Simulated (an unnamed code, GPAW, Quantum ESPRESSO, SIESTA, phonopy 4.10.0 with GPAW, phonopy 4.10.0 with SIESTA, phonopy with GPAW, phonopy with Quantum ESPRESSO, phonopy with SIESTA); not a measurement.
# TaInS3 (Pm-3m): frozen phonons in the unit cell, part 2 of 2

Aim: the zone-centre modes of TaInS3 (Pm-3m) from the forces on displaced atoms, in more than one program.

Quantum ESPRESSO 7.5; DFT LDA, plane waves, GBRV ultrasoft pseudopotentials (first level; the others are named where they enter).

So far, highest optical zone-centre mode (no LO-TO term) (cm⁻¹): step 5 (force constants by phonopy, Quantum ESPRESSO LDA (own cell)) 356.

The structure was built from a prototype and need not be the compound's stable phase.

### 8. Force constants by phonopy, GPAW LDA (own cell)

Level of this step: DFT LDA, scalar-relativistic, plane waves, GPAW PAW setups (phonopy 4.10.0 with GPAW).

Contents of phonons.py:

```python
import numpy as np
import phonopy

ph = phonopy.load('phonopy_disp.yaml', produce_fc=False, is_nac=False)
f = np.load('forces.npy')
ph.forces = f - f.mean(axis=1, keepdims=True)
ph.produce_force_constants()
ph.symmetrize_force_constants()
ph.run_qpoints([[0, 0, 0]])
print('THz', np.round(ph.qpoints.frequencies[0], 3))
ph.set_irreps([0, 0, 0], degeneracy_tolerance=0.05)
ph.show_irreps()
```

Launch:

```sh
> python phonons.py
```

The log of the run:

```text
THz [-0.881 -0.881 -0.881 -0.     0.     0.     2.048  2.048  2.048  3.006
  3.006  3.006 10.541 10.541 10.541]

-------------------------------
  Irreducible representations
-------------------------------
q-point: [0. 0. 0.]
Point group: m-3m
Point group at q-point: m-3m

Original rotation matrices:

     1         2         3         4         5         6
 --------  --------  --------  --------  --------  --------
  1  0  0  -1  0  0   0 -1  0   0  1  0  -1  0  0   1  0  0
  0  1  0   0 -1  0   1  0  0  -1  0  0   0 -1  0   0  1  0
  0  0  1   0  0 -1   0  0  1   0  0 -1   0  0  1   0  0 -1

     7         8         9        10        11        12
 --------  --------  --------  --------  --------  --------
  0  1  0   0 -1  0   1  0  0  -1  0  0   0 -1  0   0  1  0
 -1  0  0   1  0  0   0 -1  0   0  1  0  -1  0  0   1  0  0
  0  0  1   0  0 -1   0  0 -1   0  0  1   0  0 -1   0  0  1

    13        14        15        16        17        18
 --------  --------  --------  --------  --------  --------
 -1  0  0   1  0  0   0  1  0   0 -1  0   0  0  1   0  0 -1
  0  1  0   0 -1  0   1  0  0  -1  0  0   1  0  0  -1  0  0
  0  0 -1   0  0  1   0  0 -1   0  0  1   0  1  0   0 -1  0

    19        20        21        22        23        24
 --------  --------  --------  --------  --------  --------
  0  0  1   0  0 -1   0  0  1   0  0 -1   0  0  1   0  0 -1
  0 -1  0   0  1  0  -1  0  0   1  0  0   0  1  0   0 -1  0
  1  0  0  -1  0  0   0 -1  0   0  1  0  -1  0  0   1  0  0

    25        26        27        28        29        30
 --------  --------  --------  --------  --------  --------
  0  0 -1   0  0  1   0  0 -1   0  0  1   0  0 -1   0  0  1
  1  0  0  -1  0  0   0 -1  0   0  1  0  -1  0  0   1  0  0
  0 -1  0   0  1  0  -1  0  0   1  0  0   0  1  0   0 -1  0

    31        32        33        34        35        36
 --------  --------  --------  --------  --------  --------
  0  0 -1   0  0  1   0  1  0   0 -1  0   1  0  0  -1  0  0
[...]
37        38        39        40        41        42
 --------  --------  --------  --------  --------  --------
[...]
43        44        45        46        47        48
 --------  --------  --------  --------  --------  --------
[...]
Transformation matrix:

 1.000  0.000  0.000
 0.000  1.000  0.000
 0.000  0.000  1.000

Rotation matrices after transformation matrix:

     E         i        C4        S4       C4^2       sgh
 --------  --------  --------  --------  --------  --------
[...]
C4        S4       C4^2       sgh       C2        sgd
 --------  --------  --------  --------  --------  --------
[...]
C4^2       sgh       C2        sgd       C3        S6
 --------  --------  --------  --------  --------  --------
[...]
C2        sgd       C3        S6        C4        S4
 --------  --------  --------  --------  --------  --------
[...]
C3        S6        C2        sgd       C3        S6
 --------  --------  --------  --------  --------  --------
[...]
C4        S4        C3        S6        C4        S4
 --------  --------  --------  --------  --------  --------
[...]
0  1  0   0 -1  0   0  0  1   0  0 -1   0  0  1   0  0 -1
  1  0  0  -1  0  0   1  0  0  -1  0  0   0 -1  0   0  1  0

    C3        S6        C2        sgd       C3        S6
 --------  --------  --------  --------  --------  --------
  0 -1  0   0  1  0  -1  0  0   1  0  0   0 -1  0   0  1  0
  0  0  1   0  0 -1   0  0  1   0  0 -1   0  0 -1   0  0  1
 -1  0  0   1  0  0   0  1  0   0 -1  0   1  0  0  -1  0  0

    C2        sgd       C3        S6        C4        S4
 --------  --------  --------  --------  --------  --------
 -1  0  0   1  0  0   0  1  0   0 -1  0   1  0  0  -1  0  0
  0  0 -1   0  0  1   0  0 -1   0  0  1   0  0 -1   0  0  1
  0 -1  0   0  1  0  -1  0  0   1  0  0   0  1  0   0 -1  0

Character table:

  1 (  -0.881): T1u
    ( 3,   0.0) ( 3, 180.0) ( 1,   0.0) ( 1, 180.0) ( 1, 180.0) ( 1,   0.0)
    ( 1,   0.0) ( 1, 180.0) ( 1, 180.0) ( 1,   0.0) ( 1, 180.0) ( 1,   0.0)
    ( 1, 180.0) ( 1,   0.0) ( 1, 180.0) ( 1,   0.0) ( 0,   0.0) ( 0,   0.0)
    ( 1, 180.0) ( 1,   0.0) ( 0,   0.0) ( 0,   0.0) ( 1,   0.0) ( 1, 180.0)
    ( 0,   0.0) ( 0,   0.0) ( 1, 180.0) ( 1,   0.0) ( 0,   0.0) ( 0,   0.0)
    ( 1,   0.0) ( 1, 180.0) ( 0,   0.0) ( 0,   0.0) ( 1,   0.0) ( 1, 180.0)
    ( 0,   0.0) ( 0,   0.0) ( 1, 180.0) ( 1,   0.0) ( 0,   0.0) ( 0,   0.0)
    ( 1, 180.0) ( 1,   0.0) ( 0,   0.0) ( 0,   0.0) ( 1,   0.0) ( 1, 180.0)

  4 (  -0.000): T1u
    ( 3,   0.0) ( 3, 180.0) ( 1,   0.0) ( 1, 180.0) ( 1, 180.0) ( 1,   0.0)
    ( 1,   0.0) ( 1, 180.0) ( 1, 180.0) ( 1,   0.0) ( 1, 180.0) ( 1,   0.0)
    ( 1, 180.0) ( 1,   0.0) ( 1, 180.0) ( 1,   0.0) ( 0,   0.0) ( 0,   0.0)
    ( 1, 180.0) ( 1,   0.0) ( 0,   0.0) ( 0,   0.0) ( 1,   0.0) ( 1, 180.0)
    ( 0,   0.0) ( 0,   0.0) ( 1, 180.0) ( 1,   0.0) ( 0,   0.0) ( 0,   0.0)
    ( 1,   0.0) ( 1, 180.0) ( 0,   0.0) ( 0,   0.0) ( 1,   0.0) ( 1, 180.0)
    ( 0,   0.0) ( 0,   0.0) ( 1, 180.0) ( 1,   0.0) ( 0,   0.0) ( 0,   0.0)
    ( 1, 180.0) ( 1,   0.0) ( 0,   0.0) ( 0,   0.0) ( 1,   0.0) ( 1, 180.0)

  7 (   2.048): T1u
[...]
10 (   3.006): T2u
[...]
13 (  10.541): T1u
    ( 3,   0.0) ( 3, 180.0) ( 1,   0.0) ( 1, 180.0) ( 1, 180.0) ( 1,   0.0)
    ( 1,   0.0) ( 1, 180.0) ( 1, 180.0) ( 1,   0.0) ( 1, 180.0) ( 1,   0.0)
    ( 1, 180.0) ( 1,   0.0) ( 1, 180.0) ( 1,   0.0) ( 0,   0.0) ( 0,   0.0)
    ( 1, 180.0) ( 1,   0.0) ( 0,   0.0) ( 0,   0.0) ( 1,   0.0) ( 1, 180.0)
    ( 0,   0.0) ( 0,   0.0) ( 1, 180.0) ( 1,   0.0) ( 0,   0.0) ( 0,   0.0)
    ( 1,   0.0) ( 1, 180.0) ( 0,   0.0) ( 0,   0.0) ( 1,   0.0) ( 1, 180.0)
    ( 0,   0.0) ( 0,   0.0) ( 1, 180.0) ( 1,   0.0) ( 0,   0.0) ( 0,   0.0)
    ( 1, 180.0) ( 1,   0.0) ( 0,   0.0) ( 0,   0.0) ( 1,   0.0) ( 1, 180.0)
```

Numbers from this step:

| Property | Result |
| --- | --- |
| highest optical zone-centre mode (no LO-TO term) | 351.6 cm⁻¹ |
| lowest optical zone-centre mode | -29.4 cm⁻¹ |

No LO-TO term; unit eigenvectors of the mass-weighted matrix. Modes at Γ, with each element's share of the kinetic energy (negative means imaginary):

```csv
mode,frequency (cm⁻¹),symmetry,In %,Ta %,S %
1,-29.4,T1u,63,5,32
2,-29.4,T1u,63,5,32
3,-29.4,T1u,63,5,32
4,0.0,T1u,29,46,25
5,0.0,T1u,29,46,25
6,0.0,T1u,29,46,25
7,68.3,T1u,8,45,47
8,68.3,T1u,8,45,47
9,68.3,T1u,8,45,47
10,100.3,T2u,0,0,100
11,100.3,T2u,0,0,100
12,100.3,T2u,0,0,100
13,351.6,T1u,0,4,96
14,351.6,T1u,0,4,96
15,351.6,T1u,0,4,96
```

The highest optical mode goes from 356 cm⁻¹ in the first level to 352 cm⁻¹, in a cell 0.1 % smaller.

### 9. Side by side: Quantum ESPRESSO LDA GBRV ultrasoft 40 (own cell) and GPAW LDA 500 (own cell)

Both runs label their modes, so like is set beside like.

Numbers from this step:

```
root-mean-square difference : 2.9 cm⁻¹
largest difference          : 4.26 cm⁻¹
```

Optical modes, paired by symmetry label. Frequencies side by side, by row:

```csv
q (reciprocal lattice),mode,Quantum ESPRESSO LDA GBRV ultrasoft 40 (own cell) (cm⁻¹),GPAW LDA 500 (own cell) (cm⁻¹)
0 0 0,1,-27.66,-29.4
0 0 0,2,-27.66,-29.4
0 0 0,3,-27.66,-29.4
0 0 0,7,71.85,68.32
0 0 0,8,71.85,68.32
0 0 0,9,71.85,68.32
0 0 0,10,100.5,100.3
0 0 0,11,100.5,100.3
0 0 0,12,100.5,100.3
0 0 0,13,355.9,351.6
0 0 0,14,355.9,351.6
0 0 0,15,355.9,351.6
```

The largest difference on the solved modes is 4.3 cm⁻¹, 1.2 % of the first level's highest frequency, on a mode that goes from 356 to 352 cm⁻¹.

### 10. The level's own cell, SIESTA LDA TZP

A level has its own equilibrium cell, which is sought here; levels that aren't relaxed below take the first one's cell. Strictly confined atomic orbitals (TZP) keep the basis small; forces then carry an error of the basis and a ripple from the real-space grid.

This step: DFT LDA, numerical atomic orbitals (TZP), PseudoDojo norm-conserving pseudopotentials converted to PSML (SIESTA 5.4.2).

Contents of relax.py:

```python
import os
import numpy as np
from ase.io import read, write
from ase.units import Rydberg
from ase.calculators.siesta import Siesta
from ase.calculators.siesta.parameters import Species
from ase.constraints import FixSymmetry
from ase.optimize import BFGS
from ase.filters import FrechetCellFilter

def calculator(label):
    return Siesta(label='siesta', directory=label, command='mpirun -n 4 siesta < PREFIX.fdf > PREFIX.out', xc='PW92', basis_set='TZP',
                  energy_shift=0.02 * Rydberg, mesh_cutoff=800 * Rydberg, spin='non-polarized', pseudo_path=os.path.abspath('pseudo'), symlink_pseudos=True,
                  species=[Species(symbol=e, basis_set='TZP', pseudopotential=e + '.psml') for e in ['In', 'Ta', 'S']],
                  fdf_arguments={'kgrid.MonkhorstPack': ['8 0 0 0.0', '0 8 0 0.0', '0 0 8 0.0'], 'SCF.DM.Tolerance': 1e-6, 'MaxSCFIterations': 200, 'SCF.MustConverge': True,
                                 'ElectronicTemperature': '0.1 eV', 'SCF.Mixer.Weight': 0.2, 'SCF.Mixer.History': 8, 'Diag.ParallelOverK': True,
                                 'Grid.CellSampling': ['0.5 0.5 0.0', '0.5 0.0 0.5', '0.0 0.5 0.5']})

atoms = read('POSCAR')
atoms.set_constraint(FixSymmetry(atoms, symprec=1e-3))
atoms.calc = calculator('relax')
opt = BFGS(FrechetCellFilter(atoms), trajectory='relax.traj')
if not opt.run(fmax=0.002, steps=80):
    raise RuntimeError('relaxation not converged')
print('cell', atoms.cell.cellpar().round(4), 'volume per atom', round(atoms.get_volume() / len(atoms), 4))
```

Contents of POSCAR:

```
In Ta S 
 1.0000000000000000
     4.7573236000000012    0.0000000000000000    0.0000000000000000
     0.0000000000000000    4.7573236000000012    0.0000000000000000
     0.0000000000000000    0.0000000000000000    4.7573236000000012
 In  Ta  S  
   1   1   3
Direct
  0.0000000000000000  0.0000000000000000  0.0000000000000000
  0.5000000000000000  0.5000000000000000  0.5000000000000000
  0.5000000000000000  0.5000000000000000  0.0000000000000000
  0.5000000000000000  0.0000000000000000  0.5000000000000000
  0.0000000000000000  0.5000000000000000  0.5000000000000000
```

Launch:

```sh
> python relax.py
```

The log of the run:

```text
[clock times left out]
Step          Energy          fmax
BFGS:    0    -4477.461093        0.449750
BFGS:    1    -4477.469268        0.396898
BFGS:    2    -4477.497159        0.017648
BFGS:    3    -4477.497209        0.000254
cell [ 4.7075  4.7075  4.7075 90.     90.     90.    ] volume per atom 20.8644
```

Step by step:

```csv
step,energy less that of the first step (eV),volume (Å³)
1,0.0000,107.67
2,-0.0082,107.25
3,-0.0361,104.19
4,-0.0361,104.32
```

```csv
"conventional cell, symmetrised",before,after,change
a (Å),4.757,4.708,-1.0 %
b (Å),4.757,4.708,-1.0 %
c (Å),4.757,4.708,-1.0 %
volume (Å³/atom),21.53,20.86,-3.1 %
```

The relaxed structure:

```
CELL_PARAMETERS angstrom
4.70752 0.00000 0.00000
0.00000 4.70752 0.00000
0.00000 0.00000 4.70752
ATOMIC_POSITIONS crystal
In 0.00000 0.00000 0.00000
Ta 0.50000 0.50000 0.50000
S 0.50000 0.50000 0.00000
S 0.50000 0.00000 0.50000
S 0.00000 0.50000 0.50000
```

Numbers from this step:

| Item | Value |
| --- | --- |
| volume per atom | 20.86 Å³ |

Its volume is 3.1 % below that of the first level.

### 11. Displaced cells, SIESTA LDA TZP (own cell)

Contents of forces.py:

```python
import os
import numpy as np
from ase.io import read, write
from ase.units import Rydberg
from ase.calculators.siesta import Siesta
from ase.calculators.siesta.parameters import Species
from glob import glob

def calculator(label):
    return Siesta(label='siesta', directory=label, command='mpirun -n 4 siesta < PREFIX.fdf > PREFIX.out', xc='PW92', basis_set='TZP',
                  energy_shift=0.02 * Rydberg, mesh_cutoff=800 * Rydberg, spin='non-polarized', pseudo_path=os.path.abspath('pseudo'), symlink_pseudos=True,
                  species=[Species(symbol=e, basis_set='TZP', pseudopotential=e + '.psml') for e in ['In', 'Ta', 'S']],
                  fdf_arguments={'kgrid.MonkhorstPack': ['8 0 0 0.0', '0 8 0 0.0', '0 0 8 0.0'], 'SCF.DM.Tolerance': 1e-6, 'MaxSCFIterations': 200, 'SCF.MustConverge': True,
                                 'ElectronicTemperature': '0.1 eV', 'SCF.Mixer.Weight': 0.2, 'SCF.Mixer.History': 8, 'Diag.ParallelOverK': True,
                                 'Grid.CellSampling': ['0.5 0.5 0.0', '0.5 0.0 0.5', '0.0 0.5 0.5']})

forces = []
for name in sorted(glob('POSCAR-*')):
    atoms = read(name, format='vasp')
    atoms.calc = calculator(name.replace('POSCAR', 'disp'))
    forces.append(atoms.get_forces())
    print(name, 'energy', round(atoms.get_potential_energy(), 6), 'eV  largest force', round(float(abs(forces[-1]).max()), 5), 'eV/A', flush=True)
np.save('forces.npy', np.array(forces))
```

Contents of POSCAR:

```
In Ta S 
 1.0000000000000000
     4.7075193999999998    0.0000000000000000    0.0000000000000000
     0.0000000000000000    4.7075193999999998    0.0000000000000000
     0.0000000000000000    0.0000000000000000    4.7075193999999998
 In  Ta  S  
   1   1   3
Direct
  0.0000000000000000  0.0000000000000000  0.0000000000000000
  0.5000000000000000  0.5000000000000000  0.5000000000000000
  0.5000000000000000  0.5000000000000000  0.0000000000000000
  0.5000000000000000  0.0000000000000000  0.5000000000000000
  0.0000000000000000  0.5000000000000000  0.5000000000000000
```

Contents of displace.py:

```python
import phonopy
from phonopy.interface.calculator import read_crystal_structure, write_supercells_with_displacements

cell, info = read_crystal_structure('POSCAR', interface_mode='vasp')
ph = phonopy.Phonopy(cell, supercell_matrix=[1, 1, 1], primitive_matrix='P')
ph.generate_displacements(distance=0.02)
write_supercells_with_displacements('vasp', ph.supercell, ph.supercells_with_displacements)
ph.save('phonopy_disp.yaml')
print(len(ph.supercells_with_displacements), 'displaced supercells of', len(ph.supercell), 'atoms')
```

Launch:

```sh
> python displace.py
> python forces.py
```

The log of the run:

```text
POSCAR-001 energy -4477.428385 eV  largest force 0.00526 eV/A
POSCAR-002 energy -4477.427828 eV  largest force 0.13998 eV/A
POSCAR-003 energy -4477.427006 eV  largest force 0.19117 eV/A
```

Numbers from this step:

| Quantity | Value |
| --- | --- |
| net force left over, by displaced cell | 2.80e-4, 5.70e-4, 6.00e-5 eV/Å |

The largest force components lie between 0.0053 and 0.19 eV/Å.

### 12. From forces to phonons, SIESTA LDA TZP (own cell)

phonons.py is that of step 8.

Launch:

```sh
> python phonons.py
```

The log of the run:

```text
THz [ 0.     0.     0.     0.201  0.201  0.201  1.507  1.507  1.507  2.667
  2.667  2.667 10.938 10.938 10.938]

-------------------------------
  Irreducible representations
-------------------------------
q-point: [0. 0. 0.]
Point group: m-3m
Point group at q-point: m-3m

Original rotation matrices:

     1         2         3         4         5         6
 --------  --------  --------  --------  --------  --------
  1  0  0  -1  0  0   0 -1  0   0  1  0  -1  0  0   1  0  0
  0  1  0   0 -1  0   1  0  0  -1  0  0   0 -1  0   0  1  0
  0  0  1   0  0 -1   0  0  1   0  0 -1   0  0  1   0  0 -1

     7         8         9        10        11        12
 --------  --------  --------  --------  --------  --------
[...]
13        14        15        16        17        18
 --------  --------  --------  --------  --------  --------
[...]
37        38        39        40        41        42
[...]
43        44        45        46        47        48
[...]
Transformation matrix:

 1.000  0.000  0.000
 0.000  1.000  0.000
[...]
C2        sgd       C3        S6        C4        S4
[...]
C3        S6        C2        sgd       C3        S6
[...]
C4        S4        C3        S6        C4        S4
[...]
C3        S6        C2        sgd       C3        S6
 --------  --------  --------  --------  --------  --------
[...]
C2        sgd       C3        S6        C4        S4
 --------  --------  --------  --------  --------  --------
[...]
0  0 -1   0  0  1   0  0 -1   0  0  1   0  0 -1   0  0  1
  0 -1  0   0  1  0  -1  0  0   1  0  0   0  1  0   0 -1  0

Character table:

  1 (  -0.000): T1u
    ( 3,   0.0) ( 3, 180.0) ( 1,   0.0) ( 1, 180.0) ( 1, 180.0) ( 1,   0.0)
    ( 1,   0.0) ( 1, 180.0) ( 1, 180.0) ( 1,   0.0) ( 1, 180.0) ( 1,   0.0)
    ( 1, 180.0) ( 1,   0.0) ( 1, 180.0) ( 1,   0.0) ( 0,   0.0) ( 0,   0.0)
[...]
4 (   0.201): T1u
[...]
7 (   1.507): T1u
[...]
10 (   2.667): T2u
[...]
13 (  10.938): T1u
[...]
( 0,   0.0) ( 0,   0.0) ( 1, 180.0) ( 1,   0.0) ( 0,   0.0) ( 0,   0.0)
    ( 1, 180.0) ( 1,   0.0) ( 0,   0.0) ( 0,   0.0) ( 1,   0.0) ( 1, 180.0)
```

Numbers from this step:

* highest optical zone-centre mode (no LO-TO term): 364.8 cm⁻¹
* lowest optical zone-centre mode: 6.69 cm⁻¹

No LO-TO term; unit eigenvectors of the mass-weighted matrix. The modes at Γ (shares of kinetic energy by element, %):

```csv
mode,frequency (cm⁻¹),symmetry,In %,Ta %,S %
1,0.0,T1u,29,46,25
2,0.0,T1u,29,46,25
3,0.0,T1u,29,46,25
4,6.7,T1u,59,3,38
5,6.7,T1u,59,3,38
6,6.7,T1u,59,3,38
7,50.3,T1u,11,47,42
8,50.3,T1u,11,47,42
9,50.3,T1u,11,47,42
10,89.0,T2u,0,0,100
11,89.0,T2u,0,0,100
12,89.0,T2u,0,0,100
13,364.8,T1u,0,4,96
14,364.8,T1u,0,4,96
15,364.8,T1u,0,4,96
```

Displacements in mode 7 (50.3 cm⁻¹), the largest set to 1:
```
In1  0.12  0.18 -0.39
Ta2 -0.19 -0.30  0.63
S3   0.30  0.47 -0.15
S4   0.30  0.07 -1.00
S5   0.05  0.47 -1.00
```

Displacements in mode 14 (364.8 cm⁻¹), the largest set to 1:
```
In1  0.00  0.00  0.00
Ta2  0.00 -0.09 -0.08
S3   0.00 -0.24  0.88
S4   0.00  1.00 -0.21
S5   0.00 -0.24 -0.21
```

The highest optical mode goes from 356 cm⁻¹ in the first level to 365 cm⁻¹, in a cell 3.1 % smaller, which alone would push it that way. The imaginary modes of the first level are gone.

### 13. The two compared: Quantum ESPRESSO LDA GBRV ultrasoft 40 (own cell) and SIESTA LDA TZP (own cell)

Numbers from this step:

| Item | Value |
| --- | --- |
| root-mean-square difference | 21.56 cm⁻¹ |
| largest difference | 34.35 cm⁻¹ |

Optical modes, paired by symmetry label. Frequencies side by side, by row:

```csv
q (reciprocal lattice),mode,Quantum ESPRESSO LDA GBRV ultrasoft 40 (own cell) (cm⁻¹),SIESTA LDA TZP (own cell) (cm⁻¹)
0 0 0,1,-27.66,6.69
0 0 0,2,-27.66,6.69
0 0 0,3,-27.66,6.69
0 0 0,7,71.85,50.27
0 0 0,8,71.85,50.27
0 0 0,9,71.85,50.27
0 0 0,10,100.5,88.95
0 0 0,11,100.5,88.95
0 0 0,12,100.5,88.95
0 0 0,13,355.9,364.8
0 0 0,14,355.9,364.8
0 0 0,15,355.9,364.8
```

The largest difference on the solved modes is 34.4 cm⁻¹, 9.7 % of the first level's highest frequency, on a mode that goes from 28i to 7 cm⁻¹.

### 14. The ladder

Results are set side by side.

Optical modes at the zone centre, no LO-TO term. Levels:

```csv
level,volume (Å³/atom),highest (cm⁻¹),median (cm⁻¹),lowest optical (cm⁻¹),imaginary modes
Quantum ESPRESSO LDA GBRV ultrasoft 40 (own cell),21.53,355.9,86.2,-27.7,3
GPAW LDA 500 (own cell),21.5,351.6,84.3,-29.4,3
SIESTA LDA TZP (own cell),20.86,364.8,69.6,6.7,0
```

The highest mode spans 351.6 to 364.8 cm⁻¹ over the rows.

### 15. Outcome

```json
{
 "space group after relaxation": "Pm-3m",
 "highest and lowest optical mode, Quantum ESPRESSO LDA GBRV ultrasoft 40 (own cell)": "356 and -28 cm⁻¹",
 "highest and lowest optical mode, GPAW LDA 500 (own cell)": "352 and -29 cm⁻¹",
 "highest and lowest optical mode, SIESTA LDA TZP (own cell)": "365 and 7 cm⁻¹",
 "highest optical zone-centre mode (no LO-TO term) (first level)": "355.9 cm⁻¹"
}
```

In words: With Quantum ESPRESSO LDA the optical modes of TaInS3 at the zone centre run from 28i to 356 cm⁻¹, so the structure is a saddle point at this level. Each in its own relaxed cell, GPAW LDA 500 misses Quantum ESPRESSO LDA GBRV ultrasoft 40 by 0.81 %, and SIESTA LDA TZP, the farthest, misses it by 6.1 % of its highest frequency (root mean square). GPAW LDA 500 (own cell) and SIESTA LDA TZP (own cell) stand 6.2 % apart by the same measure. Imaginary modes count as negative numbers here; near zero a small change of the force constants moves a frequency far, so these shares overstate differences in soft modes and another measure could rank the levels otherwise. Only Quantum ESPRESSO LDA GBRV ultrasoft 40 (own cell) and GPAW LDA 500 (own cell) have imaginary modes at the zone centre. These are harmonic frequencies at zero temperature: anharmonic shifts and linewidths and thermal expansion are left out. Spin-orbit coupling is left out, which can matter for the heavy elements here. In a metal the frequencies hang on the k mesh and the smearing, most of all near Kohn anomalies. The unnamed code's run uses PAW files made for PBE under another functional. The structure is a hypothetical one, built on a prototype. The electrons are smeared by 0.1 eV in the forces, which acts like an electron temperature; in a metal or semimetal, modes can move by several per cent with it and with the k mesh.

[Host names and launcher messages were left out of these logs when they were recorded.]

[Logs are printed without paths, hosts, clocks, repeated set-up lines and the standing remarks that a program may print on its own settings, such as how far it seeks lower states.]

[Hosts, paths, dates, database ids (printed as entryN), source tags and the programs' standing remarks are cut or masked in the printed files.]
